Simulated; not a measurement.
# Simulated STM of Au(100)-c(2x2)-Cl, top site, part 2 of 2

What would an STM show on Au(100)-c(2x2)-Cl, top site at several biases?

Plane-wave DFT, PBE, built-in PAW (the session's first sound run).

So far, work function, upper face (eV): step 2 (relaxation) 7.07; step 3 (images and spectra) 7.02.

### 4. Varying the input

A run with a changed input: it repeats the earlier run that gave the images with kpoints.mp_grid.grid from [14, 14, 1] to [4, 4, 1]; its output block differs too.

input.yaml reads:

```yaml
crystal:
  lattice:
    - [4.08, 0.0, 0.0]
    - [0.0, 4.08, 0.0]
    - [0.0, 0.0, 25.5471332885]
  atoms:
    - { symbol: Au, position: [0.0, 0.5, 0.3327183486] }
    - { symbol: Au, position: [0.5, 0.0, 0.3327183486] }
    - { symbol: Au, position: [0.0, 0.0, 0.4125707523] }
    - { symbol: Au, position: [0.5, 0.5, 0.4125707523] }
    - { symbol: Au, position: [0.0, 0.5, 0.4968169261] }
    - { symbol: Au, position: [0.5, 0.0, 0.4968169261] }
    - { symbol: Au, position: [0.0, 0.0, 0.5800475272] }
    - { symbol: Au, position: [0.5, 0.5, 0.5793869896] }
    - { symbol: Cl, position: [0.0, 0.0, 0.6709623706] }
kpoints:
  mp_grid: { grid: [4, 4, 1] }
hamiltonian:
  xc: pbe
scf:
  occupations: { method: fermi_dirac, width: 0.05 }
  convergence: { dr2_threshold: 1.0e-09 }
  n_extra_bands: 20
efield:
  axis: 3
  dipole_correction: true
  ramp_position: 0.97
  ramp_width: 0.06
output:
  band_densities: [{ e_range: [-1.0, 0] }, { e_range: [0, 1.0] }]
  write_potential: true
  write_density: true
  volumetric_format: npy
```

Started as:

```console
dft run input.yaml --threads 4 --pin off --max-ram 6144MiB --backend cpu --events-out ev --progress --plain --runs-dir out
```

The job ended after 8.3 s (4 threads of Arm Neoverse V2, shared host; peak memory 1.1 GiB).

| quantity | this run | earlier run | difference |
| --- | --- | --- | --- |
| work function, upper face (eV) | 7.161 | 7.024 | 0.14 |
| work function, lower face (eV) | 5.121 | 5.033 | 0.088 |
| dipole along the normal (e·Å) | -0.1877 | -0.1832 | -0.0044 |
| decay constant at -1 V (Å⁻¹) | 1.567 | 1.568 | -9.5e-4 |
| corrugation at -1 V, setpoint from 3 Å (Å) | 0.7746 | 0.8850 | -0.11 |
| decay constant at +1 V (Å⁻¹) | 1.426 | 1.414 | 0.012 |
| corrugation at +1 V, setpoint from 3 Å (Å) | 1.116 | 1.210 | -0.094 |

What moves beyond 0.01 in its unit (for the dipole 0.5 % and 5e-5 e·Å, for corrugations under 0.1 Å a tenth of their size): work function, upper face (+0.137 eV), corrugation at -1 V, setpoint from 3 Å (-0.11 Å), corrugation at +1 V, setpoint from 3 Å (-0.0941 Å), work function, lower face (+0.0885 eV) and dipole along the normal (-0.00445 e·Å), among others.

The change shows in the results, which are not taken further.

### 5. Varying the input: efield.ramp_width = 0.15

Another changed input: it repeats the earlier run that gave the images with efield.ramp_width from 0.06 to 0.15; its output block differs too.

Edit input.yaml of step 4 so:

```diff
@@ -16,3 +16,3 @@
 kpoints:
-  mp_grid: { grid: [4, 4, 1] }
+  mp_grid: { grid: [14, 14, 1] }
 hamiltonian:
@@ -27,3 +27,3 @@
   ramp_position: 0.97
-  ramp_width: 0.06
+  ramp_width: 0.15
 output:
```

Wall time 62 s (4 threads); peak memory 2.1 GiB.

Tip height over the top atom over a1 and a2. Constant current at the density 1.768e-05 e/Å^3, sample bias -1 V.

Ten even steps from '0' (2.37 Å) to '9' (3.25 Å), each cell a mean:
```
999999988877665556677888999999
999999988776665556667788999999
999999888776655555667788899999
999988887766555455566778888999
888888877665544444556677888888
888887776655443334455667778888
777777666554333233345566677777
777766655443322222334455666777
666665554432211111223445556666
665555444322100000122344455556
555555443321100000112334455555
655555443322100000122334455555
666655544332211011223344555666
776666655443221112234455666667
777777665544332223344556677777
888877766655433333455666777888
888888777665544444556677788888
999988887766554445566778888999
999998887776655555667778889999
999999888776655555667788899999
999999988877665556677888999999
999999988877665556677888999999
```
Columns: a1 from 0 to 0.967; rows upwards: a2 from 0 to 0.967.

Tip height over the top atom over a1 and a2. Constant current at the density 1.186e-05 e/Å^3, sample bias +1 V.

Values in Å, 12 rows by 16 columns, each cell a mean:
```
3.32 3.30 3.26 3.20 3.12 3.02 2.91 2.81 2.79 2.85 2.96 3.07 3.16 3.24 3.28 3.31
3.27 3.26 3.22 3.16 3.07 2.97 2.86 2.76 2.73 2.80 2.91 3.02 3.12 3.19 3.24 3.27
3.19 3.17 3.13 3.06 2.98 2.87 2.75 2.65 2.62 2.69 2.81 2.92 3.02 3.10 3.15 3.18
3.07 3.05 3.01 2.94 2.85 2.74 2.61 2.51 2.48 2.55 2.67 2.79 2.90 2.97 3.03 3.06
2.91 2.89 2.85 2.78 2.68 2.56 2.43 2.32 2.28 2.36 2.49 2.62 2.73 2.82 2.87 2.91
2.81 2.79 2.74 2.67 2.57 2.45 2.31 2.18 2.15 2.24 2.37 2.51 2.62 2.71 2.77 2.80
2.84 2.82 2.78 2.70 2.61 2.48 2.34 2.23 2.19 2.28 2.41 2.54 2.65 2.74 2.80 2.83
2.97 2.95 2.91 2.84 2.75 2.63 2.50 2.39 2.36 2.44 2.56 2.69 2.80 2.88 2.93 2.97
3.12 3.10 3.06 3.00 2.91 2.80 2.68 2.57 2.54 2.62 2.73 2.85 2.95 3.03 3.08 3.11
3.22 3.21 3.17 3.11 3.02 2.92 2.80 2.70 2.67 2.74 2.85 2.97 3.06 3.14 3.19 3.22
3.30 3.28 3.24 3.18 3.10 3.00 2.88 2.79 2.76 2.83 2.94 3.05 3.14 3.21 3.26 3.29
3.33 3.31 3.27 3.21 3.13 3.03 2.92 2.82 2.80 2.86 2.97 3.08 3.17 3.24 3.29 3.32
```
Columns: a1 from 0 to 0.967; rows upwards: a2 from 0 to 0.967.

```
                                  quantity  this run  earlier run  difference
            work function, upper face (eV)     7.024        7.024      2.5e-5
            work function, lower face (eV)     5.033        5.033     -1.4e-4
             dipole along the normal (e·Å)   -0.1832      -0.1832     -7.5e-6
              decay constant at -1 V (Å⁻¹)     1.568        1.568      2.1e-5
corrugation at -1 V, setpoint from 3 Å (Å)    0.8850       0.8850     -9.0e-7
              decay constant at +1 V (Å⁻¹)     1.414        1.414     -9.6e-6
corrugation at +1 V, setpoint from 3 Å (Å)     1.210        1.210     -1.6e-4
```

Nothing in the table moves by 0.01 in its unit (for the dipole 0.5 % and 5e-5 e·Å).

### 6. What came out

```json
{"work function": "7.02 eV", "filled states, sample bias -0.3 V, setpoint the mean density at 3 Å": "corrugation 1.3 Å, highest over Cl", "filled states, sample bias -0.3 V, setpoint the mean density at 4.5 Å": "corrugation 0.73 Å, highest over Cl", "filled states, sample bias -1 V, setpoint the mean density at 3 Å": "corrugation 0.89 Å, highest over Cl", "filled states, sample bias -1 V, setpoint the mean density at 4.5 Å": "corrugation 0.45 Å, highest over Cl", "filled states, sample bias -2 V, setpoint the mean density at 3 Å": "corrugation 0.70 Å, highest over Cl", "filled states, sample bias -2 V, setpoint the mean density at 4.5 Å": "corrugation 0.33 Å, highest over Cl", "empty states, sample bias +0.3 V, setpoint the mean density at 3 Å": "corrugation 1.5 Å, highest over Cl", "empty states, sample bias +0.3 V, setpoint the mean density at 4.5 Å": "corrugation 0.79 Å, highest over Cl", "empty states, sample bias +1 V, setpoint the mean density at 3 Å": "corrugation 1.2 Å, highest over Cl", "empty states, sample bias +1 V, setpoint the mean density at 4.5 Å": "corrugation 0.49 Å, highest over Cl", "empty states, sample bias +2 V, setpoint the mean density at 3 Å": "corrugation 1.2 Å, highest over Cl", "empty states, sample bias +2 V, setpoint the mean density at 4.5 Å": "corrugation 0.49 Å, highest over Cl"}
```

In words: The bright spots lie over Cl in the filled states and over Cl in the empty states, with corrugations from 0.33 to 1.5 Å. Between 3 and 5 Å the density falls as exp(−2κz) with κ from 1.36 to 1.59 Å⁻¹, so the current drops by a factor of 15 to 24 per ångström. The Tersoff-Hamann model takes an s-wave tip and leaves out forces between tip and sample. The in-plane cell was held at the value typed in, not relaxed. Spin-orbit coupling is left out, which matters for the bands of elements this heavy.

[Logs are printed without paths, hosts, clocks, repeated set-up lines and the standing remarks that a program may print on its own settings, such as how far it seeks lower states.]

[Hosts, paths, dates, database ids (printed as entryN), source tags and the programs' standing remarks are cut or masked in the printed files.]
